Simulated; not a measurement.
# W(110) / 3 × (3 Nb(110), 3 W(110)) / W(110): do interface resistances add?

Wanted: transmission through repeats of W(110) / 3 × (3 Nb(110), 3 W(110)) / W(110).

Program: an electronic-structure code. Level of theory: plane-wave DFT, PBE, PAW files; ballistic transport by layer matching (Landauer), zero bias; PAW set soft_1. Results are calculated unless marked as measured.

**1. The structure**

The cell holds 24 atoms: 15 W and 9 Nb. Its edges and angles: a = 2.741 Å, b = 2.741 Å, c = 56.533 Å, α = 90.0°, β = 90.0°, γ = 109.5°. It derives from W and Nb. Regions: lead, 9 atoms (9 W); films, 15 atoms (9 Nb and 6 W). The structure is stacked along c, and the current runs across the ab planes.

**2. With 3 films**

The film is laid into the lead at the lead's in-plane lattice, and the cell closes on the lead's own image. The mesh across the current, 28×28, is finer than the density's, because channels open and close sharply across the zone. Energies from -1 to 1 eV in steps of 0.036 eV cover the slope of the Fermi function at 300 K, so the program can form a conductance.

Contents of input.yaml:

```yaml
crystal:
  lattice:
    - [1.5824, -2.2378515411, 0.0]
    - [1.5824, 2.2378515411, 0.0]
    - [0.0, 0.0, 56.5325242355]
  atoms:
    - { symbol: W, position: [0.0, 0.0, 0.0197926023] }
    - { symbol: W, position: [0.5, 0.5, 0.059377807] }
    - { symbol: W, position: [0.0, 0.0, 0.0989630116] }
    - { symbol: W, position: [0.5, 0.5, 0.1385482163] }
    - { symbol: Nb, position: [0.0, 0.0, 0.1809087036] }
    - { symbol: Nb, position: [0.5, 0.5, 0.2260444736] }
    - { symbol: Nb, position: [0.0, 0.0, 0.2711802437] }
    - { symbol: W, position: [0.5, 0.5, 0.313540731] }
    - { symbol: W, position: [0.0, 0.0, 0.3531259357] }
    - { symbol: W, position: [0.5, 0.5, 0.3927111403] }
    - { symbol: Nb, position: [0.0, 0.0, 0.4350716276] }
    - { symbol: Nb, position: [0.5, 0.5, 0.4802073977] }
    - { symbol: Nb, position: [0.0, 0.0, 0.5253431677] }
    - { symbol: W, position: [0.5, 0.5, 0.567703655] }
    - { symbol: W, position: [0.0, 0.0, 0.6072888597] }
    - { symbol: W, position: [0.5, 0.5, 0.6468740643] }
    - { symbol: Nb, position: [0.0, 0.0, 0.6892345517] }
    - { symbol: Nb, position: [0.5, 0.5, 0.7343703217] }
    - { symbol: Nb, position: [0.0, 0.0, 0.7795060917] }
    - { symbol: W, position: [0.5, 0.5, 0.8218665791] }
    - { symbol: W, position: [0.0, 0.0, 0.8614517837] }
    - { symbol: W, position: [0.5, 0.5, 0.9010369884] }
    - { symbol: W, position: [0.0, 0.0, 0.940622193] }
    - { symbol: W, position: [0.5, 0.5, 0.9802073977] }
kpoints:
  mp_grid: { grid: [14, 14, 1] }
hamiltonian:
  xc: pbe
  pseudopotentials: { kind: paw, paw: { folder: soft_1 } }
scf:
  occupations: { method: fermi_dirac, width: 0.1 }
output:
  transmission: { leads: [[0, 1]], kmesh: [28, 28], e_range: [-1.0, 1.0], de: 0.036 }
  write_potential: true
  write_density: true
  volumetric_format: npy
  elf: true
```

The run is started by

```console
dft run input.yaml --threads 4 --pin off --max-ram 8192MiB --backend cpu --events-out ev --progress --plain --runs-dir out
```

Numbers of over 12 decimals in the logs are rounded to 6 here.

Output:

```text
Engine: dft, x86_64-unknown-linux-gnu
Pseudopotentials: kind: paw
Pseudopotential: W, paw, valence charge 14, recommended cutoff 420 eV (normal), soft_1/W.paw
Pseudopotential: Nb, paw, valence charge 13, recommended cutoff 420 eV (normal), soft_1/Nb.paw
Functional definition: PBE
  parameter kappa = 0.804
  parameter beta = 0.066725
  exchange = pbe_x(kappa = kappa, mu = beta*pi^2/3)
  correlation = pbe_c(beta = beta)
Crystal: 24 atoms, lattice volume = 400.383 Å³
Basis set: ecut = 420 eV, 7939 PW (Γ)
Bands: 197, of which v1, the nominal top of the filled ones, is band 164 counted from 1 (163 counted from 0)
Symmetry: 8 space group operations
Space group: Cmmm (ITA 65), of the structure as read, at distance tolerance 7.4e-5 Å
k-points: 57 of 196
Non-local potential: W, projectors of the file, l = 0: 3, l = 1: 2, l = 2: 2, l = 3: 1
Non-local potential: Nb, projectors of the file, l = 0: 3, l = 1: 2, l = 2: 2, l = 3: 1
PAW form: soft (Blöchl's): semilocal exchange-correlation on the pseudo side does not see the compensation charge
PAW one-centre angular grid: W, 590 points (default); XC on 64 Gauss nodes
PAW one-centre angular grid: Nb, 590 points (default); XC on 64 Gauss nodes
Initial density: superposition of atomic densities (chi_scale 0.1, normalization cell, long waves of neutral atoms (reshape's long-wave potential 73.81 eV rms, cloud 3.26 Å wide))
Initial wavefunctions: pseudopotential atomic-orbital guess
Functional: x = pbe(κ = 0.804, μ = 0.219515), c = pbe(β = 0.066725)
SCF iter   1: F=—  HF=-196832.515884 eV  |F-HF|=—  |Δ(HF+E_count)|=         —  Δρ=1.79e-1  dr2=4.29e3  ethr=3.10e-3  ⟨swp⟩=5.9  Hψ=44066  notcnv=0  defer=1
preconditioner: auto → Kerker (q_TF=auto, 2.638 Å⁻¹)  [metal: Δε(μ)=0.003 eV  Ē_g=4.785 eV  σ=0.100 eV  W_gap=0.01  n_scr=122 (ndim 8)  ℏωp=21.6 eV  f_vac=0.000  D(μ)=21.49/eV (n_scr^D=246)]
SCF iter   2: F=—  HF=-196785.807624 eV  |F-HF|=—  |Δ(HF+E_count)|=    4.67e1  Δρ=9.45e-2  dr2=1.25e3  ethr=3.10e-3  ⟨swp⟩=3.3  Hψ=19006  notcnv=0  defer=86
SCF iter   3: F=—  HF=-196763.861026 eV  |F-HF|=—  |Δ(HF+E_count)|=    2.19e1  Δρ=3.37e-2  dr2=2.86e2  ethr=3.10e-3  ⟨swp⟩=5.8  Hψ=28059  notcnv=0  defer=126
SCF iter   4: F=—  HF=-196760.116374 eV  |F-HF|=—  |Δ(HF+E_count)|=    3.74e0  Δρ=9.78e-3  dr2=1.51e0  ethr=3.10e-3  ⟨swp⟩=5.5  Hψ=22428  notcnv=0  defer=230
SCF iter   5: F=—  HF=-196760.040290 eV  |F-HF|=—  |Δ(HF+E_count)|=   7.61e-2  Δρ=1.79e-3  dr2=1.89e0  ethr=4.63e-4  ⟨swp⟩=4.5  Hψ=16251  notcnv=0  defer=157
SCF iter   6: F=—  HF=-196760.034608 eV  |F-HF|=—  |Δ(HF+E_count)|=   5.68e-3  Δρ=8.36e-4  dr2=1.38e-1  ethr=4.63e-4  ⟨swp⟩=1.5  Hψ=11996  notcnv=0  defer=147
SCF iter   7: F=—  HF=-196760.033061 eV  |F-HF|=—  |Δ(HF+E_count)|=   1.55e-3  Δρ=4.40e-4  dr2=6.04e-2  ethr=4.22e-5  ⟨swp⟩=1.1  Hψ=11183  notcnv=0  defer=144
SCF iter   8: F=—  HF=-196760.032663 eV  |F-HF|=—  |Δ(HF+E_count)|=   3.98e-4  Δρ=3.02e-4  dr2=2.01e-2  ethr=1.85e-5  ⟨swp⟩=1.0  Hψ=11116  notcnv=0  defer=143
SCF iter   9: F=—  HF=-196760.032397 eV  |F-HF|=—  |Δ(HF+E_count)|=   2.66e-4  Δρ=8.67e-5  dr2=2.00e-3  ethr=6.14e-6  ⟨swp⟩=1.0  Hψ=11115  notcnv=0  defer=143
SCF iter  10: F=—  HF=-196760.032374 eV  |F-HF|=—  |Δ(HF+E_count)|=   2.29e-5  Δρ=8.31e-6  dr2=1.18e-5  ethr=6.10e-7  ⟨swp⟩=1.1  Hψ=11181  notcnv=0  defer=141
SCF iter  11: F=—  HF=-196760.033084 eV  |F-HF|=—  |Δ(HF+E_count)|=   7.10e-4  Δρ=2.86e-6  dr2=7.07e-7  ethr=3.60e-9  ⟨swp⟩=2.1  Hψ=13107  notcnv=0  defer=141
SCF iter  12: F=-196760.033084 eV  HF=-196760.033084 eV  |F-HF|=2.87e-8  |Δ(HF+E_count)|=   1.63e-8  Δρ=6.34e-7  dr2=2.93e-8  ethr=3.06e-11  ⟨swp⟩=12.2  Hψ=39102  notcnv=0
SCF 1 converged in 12 iterations: F = -196760.033084 eV  dr2 = 2.93e-8
  greatest PAW one-centre occupation: 0.999 electrons in one spin orbital (limit 2), on the W atom at site 22 (counted from 0), in its partial waves of l = 0
transmission: 1922 of 19201 steps passed
transmission: 3841 of 19201 steps passed
[...]
transmission: 19201 of 19201 steps passed
SCF converged after 12 iterations
Free energy (F): -196760.033084 eV
Harris-Foulkes:  -196760.033084 eV  (|F-HF|=2.87e-8)
Internal energy: -196759.531699 eV  (E = F + TS)
E sigma→0 (E₀):  -196759.782392 eV
Entropy (-TS):   -0.501384 eV (-20.891 meV/atom)
Fermi energy:    20.448969 eV
--- Per-component energies (eV) ---
  E_band       = -1945.793264
  E_kinetic    = 9690.080955
  E_local      = -21537.623962  (includes V_loc(G=0)·N_el)
  E_nonlocal   = 473.135902
  E_hartree    = 9103.323220
  E_xc         = -5509.654598
  E_vxc        = -5279.561880  (∫ρ·V_xc dr)
  E_paw        = -156408.103209  (= ΣΔE_a)
  E_vpaw       = -3498.460111  (= ΣTr[D̂ρ^β])
  E_aug_tail   = 0.002615  (compensation charges beyond the density's cutoff)
  E_ewald      = -32570.692622
  E_smearing   = -0.501384  (= −TS)
  E_closure    = 0.000000  (closes the sum)
  Σ components = -196760.033084   (vs F -196760.033084, Δ=0.00e0)
--- Band table (eV; the first three rows and the last of 57) ---
  k-point 0: bands = [... 160 lower, 19.9440, 19.9539, 19.9672, 20.0543, 20.0630, 20.1172, 20.1232, 20.2855, ... 29 higher]
  k-point 1: bands = [... 160 lower, 19.8281, 19.9079, 19.9907, 20.0194, 20.0762, 20.2421, 20.2952, 20.3065, ... 29 higher]
  k-point 2: bands = [... 160 lower, 19.7974, 19.8734, 20.0117, 20.0537, 20.0703, 20.1393, 20.2158, 20.2228, ... 29 higher]
  k-point 56: bands = [... 160 lower, 21.4934, 21.5017, 21.5520, 21.5757, 21.6106, 21.8458, 21.9129, 21.9980, ... 29 higher]
--- Transmission ---
  basis      : 63 plane waves across, 91 finite elements along
  points     : 211, standing for a mesh of 28 x 28
  filling    : by the input's occupations and mesh, since the crystals that have channels conduct as metals do. If one of these is a semiconductor, that mesh has misplaced its level
  energies   : 56 from -1.000000 to 0.980000 eV about the Fermi level, 0.036000 eV apart; the leads are filled to 0.000000 eV, and channels, transmission and decay are at 0.008000 eV
  crystal 0  : W1, at the sites [0, 1], period 2.2379 Å, over 20.14 Å; its Hamiltonian steps by up to 5.4 meV
    offset         : up to 0.0000 Å between an atom of the period and one for which it stands
    filled         : 3.2 meV under the level at which it is neutral
    channels       : 8.367347e-1 a spin
    conductance    : 9.1489e14 S/m² at 300 K; may be off by some 0.0 % by where its bands' edges are placed, 8.4 % from the k-mesh, 0.3 % from the distance to neutral
    slowest decay  : 0.0186 /Å at (-0.4643, 0.2143)
  junction   : crystal 0 to crystal 0, -0.70 to 53.60 Å
    transmission   : 3.089341e-1 a spin
    conductance    : 3.2893e14 S/m² at 300 K (3.7284e14 on every other point, 3.2954e14 on every other energy)
    error estimate : 0.2 % from the energy spacing and 0.0 % from band edges of the leads and from resonances (wavevectors taken as independent; lower de), 12.1 % from the k-mesh, 6.7 % from the steps of its leads' Hamiltonians or their offsets (lay more layers), 0.1 % from the distance to neutral
    resistance     : 1.9471e-3 Ω µm² beyond half of each lead's own
```

Elapsed: 7.4 min, on 4 threads of AMD EPYC 7B13 (Zen 3), shared host; peak memory 3.8 GiB; 27 min of CPU time.

Numbers from this step:

* free energy: -196760.0331 eV
* energy at zero smearing: -196759.7824 eV
* Fermi energy: 20.45 eV
* cell area: 7.082 Å²
* step of the lead's potential: 5.4 meV
* ballistic conductance of the lead: 9.15e14 S/m²
* estimated errors of the lead's conductance: 0, 8.4, 0.3 % (band edges, k-mesh, distance from neutral)
* lead conductance per cell: 0.8363 G₀
* conductance of the junction: 3.29e14 S/m²
* junction conductance per cell: 0.3007 G₀
* estimated errors of the junction's conductance: 0.2, 0, 12.1, 6.7, 0.1 % (energy step, band edges, k-mesh, leads' steps, distance from neutral)
* area resistance that the stack adds (contact term taken off, spin by spin): 1.947 fΩ m²

Per spin. Table of transmission, zone mean by energy, zero at the Fermi level:

```tsv
energy (eV)	transmission, zone mean
-1.000	0.270
-0.892	0.285
-0.820	0.289
-0.712	0.270
-0.640	0.275
-0.532	0.310
-0.424	0.343
-0.352	0.327
-0.244	0.287
-0.136	0.278
-0.064	0.313
0.008	0.309
0.044	0.294
0.116	0.318
0.152	0.335
0.224	0.303
0.260	0.318
0.332	0.290
0.404	0.269
0.512	0.281
0.620	0.293
0.692	0.289
0.800	0.292
0.872	0.294
0.980	0.285
```

Per spin. The open channels, zone mean, lead by energy, zero at the Fermi level:

```tsv
energy (eV)	open channels, zone mean, lead
-1.000	0.878
-0.928	0.860
-0.856	0.870
-0.784	0.834
-0.712	0.760
-0.676	0.760
-0.604	0.753
-0.532	0.773
-0.460	0.804
-0.388	0.768
-0.316	0.747
-0.244	0.704
-0.172	0.709
-0.100	0.788
-0.028	0.801
0.008	0.837
0.080	0.903
0.152	1.02
0.224	1.04
0.296	1.07
0.368	1.14
0.440	1.18
0.512	1.30
0.584	1.33
0.656	1.34
0.692	1.33
0.764	1.37
0.836	1.44
0.908	1.55
0.980	1.58
```

Transmission over k1 and k2. At 0.0080 eV from the Fermi level.

log10 of the mean of each cell; the least values stand at a floor. Values, 12 rows by 16 columns:
```
 0.1  0.0 -0.2 -0.2 -5.7 -5.7 -5.7 -0.6 -0.1 -0.5 -5.7 -5.7 -0.4  0.0  0.0  0.1
-0.1 -0.3 -0.2 -0.3 -1.4 -5.7 -5.7 -5.7 -5.7 -5.7 -3.8 -0.8 -0.4  0.0  0.0  0.0
-0.4 -0.5 -0.4 -1.2 -1.1 -1.5 -5.7 -5.7 -5.7 -1.3 -1.2 -0.8 -0.3 -0.3 -0.2 -0.3
-0.7 -5.7 -5.7 -4.4 -0.3 -0.1 -0.6 -4.0 -1.9 -1.3 -1.3 -0.5 -1.1 -0.6 -5.7 -5.7
-0.8 -5.7 -5.7 -5.7 -0.9 -0.8 -4.6 -0.9 -0.3 -0.3 -0.5 -3.2 -1.1 -1.6 -1.9 -0.9
 0.0 -0.4 -5.7 -5.7 -5.7 -2.4 -0.8 -0.1 -0.1 -0.1 -0.6 -4.7 -5.7 -5.7 -0.9 -0.1
-0.2 -0.4 -5.7 -1.4 -5.7 -1.0 -0.3  0.0 -0.1 -0.5 -2.0 -1.5 -5.7 -5.7 -5.7 -0.6
-5.7 -5.7 -4.2 -1.1 -1.6 -1.1 -0.6 -0.5 -1.3 -1.4 -0.9 -0.2 -2.2 -5.7 -5.7 -5.7
-0.7 -5.7 -1.2 -0.3 -0.7 -0.9 -3.5 -4.8 -5.7 -1.7 -0.5 -0.2 -1.1 -1.2 -5.7 -5.7
-0.1  0.0  0.0 -0.1 -0.3 -1.1 -1.0 -5.7 -5.7 -5.7 -5.5 -4.4 -0.9 -0.5 -0.2 -0.3
 0.0  0.0  0.0  0.0 -5.7 -5.7 -1.9 -0.7 -0.8 -5.7 -5.7 -5.7 -0.5 -0.3 -0.1 -0.1
 0.2  0.1  0.0 -0.1 -0.8 -1.3 -1.0 -0.1  0.0 -0.4 -5.7 -0.7 -0.6 -0.1 -0.1  0.2
```
Columns: k1 (b1) from -0.5 to 0.464; rows upwards: k2 (b2) from -0.5 to 0.464.

Open channels over k1 and k2. At 0.0080 eV from the Fermi level.

Ten even steps from '0' (0.00) to '9' (3.71), each cell a mean:
```
5542225000000455500000222245
4422225000000033300000222224
2222223000000000000000222222
2222277440000000002222222222
1333177555100000022222221111
2000055565520000022222220000
1000015569771111144222220000
0000000458872222224522220000
1000000036622333222411100011
5300000002224555422200000055
5540000002225555522200000055
5550000002224555422200000004
3330001113222444224420000000
0000012225422222268853000000
0000022223542222277955400000
3000022222220000035575550000
1111122222220000002555661222
2222222222200000000155882333
2222222000000000000000332222
3322222000001110000000522223
5542222000005553000000522245
9552222040005555400040322255
```
Columns: k1 (b1) from -0.5 to 0.464; rows upwards: k2 (b2) from -0.5 to 0.464.

Electrostatic potential energy in the ca plane at fractional y = 0.000, with atoms of W and Nb within 0.2 Å of it. With pseudopotentials it is smooth inside the atoms' cores, unlike the true potential.

Ten even steps from '0' (-43 eV) to '9' (22 eV), each cell a mean:
```
22489999996322369999998510038999999985100379
34689999998533589999999742368999999997423689
67899999999867899999999976789999999999767899
89999999999989999999999999999999999999999999
88999999999888899999999988899999999999888999
45799999998644689999999854479999999998544799
22589999997322479999999620148999999996201489
32479999996222369999998400027999999985000279
```
Columns run along c (16.0 Å, from fractional 0.02 to 0.30 of the cell; values clipped at the 3rd and 97th percentile), rows up along a (2.7 Å). Atoms in or near the plane, at fractional coordinates: W at (0.02, 0.00), W at (0.10, 0.00), Nb at (0.18, 0.00), Nb at (0.27, 0.00).

Valence density in the ca plane at fractional y = 0.000, with atoms of W and Nb within 0.2 Å of it. It is the smooth field of the valence electrons, not physical close to the nuclei.

Ten even steps from '0' (0.2 e/Å³) to '9' (5.6 e/Å³), each cell a mean:
```
98300000001699510000000268830000000001688400
64100000000255200000000035410000000000354100
11000000000011000000000001100000000000011000
00000000000000000000000000000000000000000000
00000000000000000000000000000000000000000000
32000000000133100000000023200000000000132100
97200000001588400000000157620000000001576300
99400000001799610000000278840000000002788500
```
Columns run along c (16.0 Å, from fractional 0.02 to 0.30 of the cell), rows up along a (2.7 Å). Atoms in or near the plane, at fractional coordinates: W at (0.02, 0.00), W at (0.10, 0.00), Nb at (0.18, 0.00), Nb at (0.27, 0.00).

ELF in the ca plane at fractional y = 0.000, with atoms of W and Nb within 0.2 Å of it. It is the smooth field of the valence electrons, not physical close to the nuclei.

Ten even steps from '0' (0.14) to '9' (0.72), each cell a mean:
```
47624534533856833544541695892253234416958822
97324433431588414433441279940343223412799413
43245433452243235433453124312442223431253125
33455434465333455434455322224532223553222246
22355433454222245433454212213532223442122135
75225433441376314433452158721342223421587214
78524433532888723533441498971243224414989712
05724544524813833544541781692254335417915932
```
Columns run along c (16.0 Å, from fractional 0.02 to 0.30 of the cell), rows up along a (2.7 Å). Atoms in or near the plane, at fractional coordinates: W at (0.02, 0.00), W at (0.10, 0.00), Nb at (0.18, 0.00), Nb at (0.27, 0.00).

The lead's potential steps by 5.4 meV from period to period, small in itself. The program estimates the junction's conductance to 12 % from the k-mesh, 0.1 % from the leads' distance from neutral and 6.7 % from their steps.

By hand: 1/G − 1/G_lead = 1/0.3289 − 1/0.9149 = 1.95 fΩ m² with G in 10¹⁵ S/m².

**3. With 4 films, bilayers 4**

The stack now holds 4 films; the k-mesh follows the cell, and the energies span -0.27 to 0.27 eV.

System of this step: W(110) / 4 × (3 Nb(110), 3 W(110)) / W(110). The cell holds 30 atoms: 18 W and 12 Nb. Cell: a = 2.741 Å, b = 2.741 Å, c = 70.901 Å, α = 90.0°, β = 90.0°, γ = 109.5°. It derives from W and Nb. Regions: lead, 9 atoms (9 W); films, 21 atoms (12 Nb and 9 W). The structure is stacked along c, and the current runs across the ab planes.

Contents of input.yaml:

```yaml
crystal:
  lattice:
    - [1.5824, -2.2378515411, 0.0]
    - [1.5824, 2.2378515411, 0.0]
    - [0.0, 0.0, 70.9009958984]
  atoms:
    - { symbol: W, position: [0.0, 0.0, 0.015781524] }
    - { symbol: W, position: [0.5, 0.5, 0.0473445721] }
    - { symbol: W, position: [0.0, 0.0, 0.0789076202] }
    - { symbol: W, position: [0.5, 0.5, 0.1104706682] }
    - { symbol: Nb, position: [0.0, 0.0, 0.1442465729] }
    - { symbol: Nb, position: [0.5, 0.5, 0.1802353341] }
    - { symbol: Nb, position: [0.0, 0.0, 0.2162240953] }
    - { symbol: W, position: [0.5, 0.5, 0.25] }
    - { symbol: W, position: [0.0, 0.0, 0.2815630481] }
    - { symbol: W, position: [0.5, 0.5, 0.3131260961] }
    - { symbol: Nb, position: [0.0, 0.0, 0.3469020008] }
    - { symbol: Nb, position: [0.5, 0.5, 0.382890762] }
    - { symbol: Nb, position: [0.0, 0.0, 0.4188795233] }
    - { symbol: W, position: [0.5, 0.5, 0.4526554279] }
    - { symbol: W, position: [0.0, 0.0, 0.484218476] }
    - { symbol: W, position: [0.5, 0.5, 0.515781524] }
    - { symbol: Nb, position: [0.0, 0.0, 0.5495574287] }
    - { symbol: Nb, position: [0.5, 0.5, 0.5855461899] }
    - { symbol: Nb, position: [0.0, 0.0, 0.6215349512] }
    - { symbol: W, position: [0.5, 0.5, 0.6553108558] }
    - { symbol: W, position: [0.0, 0.0, 0.6868739039] }
    - { symbol: W, position: [0.5, 0.5, 0.7184369519] }
    - { symbol: Nb, position: [0.0, 0.0, 0.7522128566] }
    - { symbol: Nb, position: [0.5, 0.5, 0.7882016178] }
    - { symbol: Nb, position: [0.0, 0.0, 0.8241903791] }
    - { symbol: W, position: [0.5, 0.5, 0.8579662837] }
    - { symbol: W, position: [0.0, 0.0, 0.8895293318] }
    - { symbol: W, position: [0.5, 0.5, 0.9210923798] }
    - { symbol: W, position: [0.0, 0.0, 0.9526554279] }
    - { symbol: W, position: [0.5, 0.5, 0.984218476] }
kpoints:
  mp_grid: { grid: [14, 14, 1] }
hamiltonian:
  xc: pbe
  pseudopotentials: { kind: paw, paw: { folder: soft_1 } }
scf:
  occupations: { method: fermi_dirac, width: 0.1 }
output:
  transmission:
    leads: [[0, 1]]
    kmesh: [28, 28]
    e_range: [-0.27, 0.27]
    de: 0.036
  write_potential: true
  write_density: true
  volumetric_format: npy
```

Output:

```text
[...]
Crystal: 30 atoms, lattice volume = 502.146 Å³
Basis set: ecut = 420 eV, 9979 PW (Γ)
Bands: 245, of which v1, the nominal top of the filled ones, is band 204 counted from 1 (203 counted from 0)
Symmetry: 8 space group operations
[...]
k-points: 57 of 196
[...]
--- Transmission ---
  basis      : 63 plane waves across, 109 finite elements along
  points     : 211, standing for a mesh of 28 x 28
[...]
filled         : 2.5 meV under the level at which it is neutral
    channels       : 8.520408e-1 a spin
[...]
slowest decay  : 0.0134 /Å at (0.4643, 0.2143)
  junction   : crystal 0 to crystal 0, -0.70 to 67.97 Å
    transmission   : 2.851923e-1 a spin
[...]
resistance     : 2.0585e-3 Ω µm² beyond half of each lead's own
[key lines of the parts left out:]
SCF converged after 12 iterations
Free energy (F): -241574.860680 eV
Fermi energy:    20.321129 eV
```

Elapsed: 6.1 min, on 4 threads; peak memory 5.7 GiB; 23 min of CPU time.

This step gave:

* free energy: -241574.8607 eV
* energy at zero smearing: -241574.5405 eV
* Fermi energy: 20.32 eV
* estimated errors of the lead's conductance: 0, 8.4, 0.2 % (band edges, k-mesh, distance from neutral)
* lead conductance per cell: 0.8368 G₀
* conductance of the junction: 3.17e14 S/m²
* junction conductance per cell: 0.2901 G₀
* estimated errors of the junction's conductance: 0.2, 0.7, 12.2, 20.6, 0 % (energy step, band edges, k-mesh, leads' steps, distance from neutral)
* area resistance that the stack adds (contact term taken off, spin by spin): 2.058 fΩ m²

Per spin. Transmission, zone mean against energy, zero at the Fermi level:

```tsv
energy (eV)	transmission, zone mean
-0.270	0.278
-0.234	0.273
-0.198	0.277
-0.162	0.279
-0.126	0.274
-0.090	0.279
-0.054	0.290
-0.018	0.297
0.018	0.285
0.054	0.288
0.090	0.302
0.126	0.323
0.162	0.305
0.198	0.293
0.234	0.294
0.270	0.301
```

The conductance of the junction is 3.2e14 S/m², 3.5 % under the 3.3e14 S/m² of the last finished run, within the error estimates, leads' steps apart, of 12 and 12 %. The estimate from the leads' steps, 21 %, is larger still.

[end of part 1 of 2]

[Logs are printed without paths, hosts, clocks, repeated set-up lines and the standing remarks that a program may print on its own settings, such as how far it seeks lower states.]

[Hosts, paths, dates, database ids (printed as entryN), source tags and the programs' standing remarks are cut or masked in the printed files.]
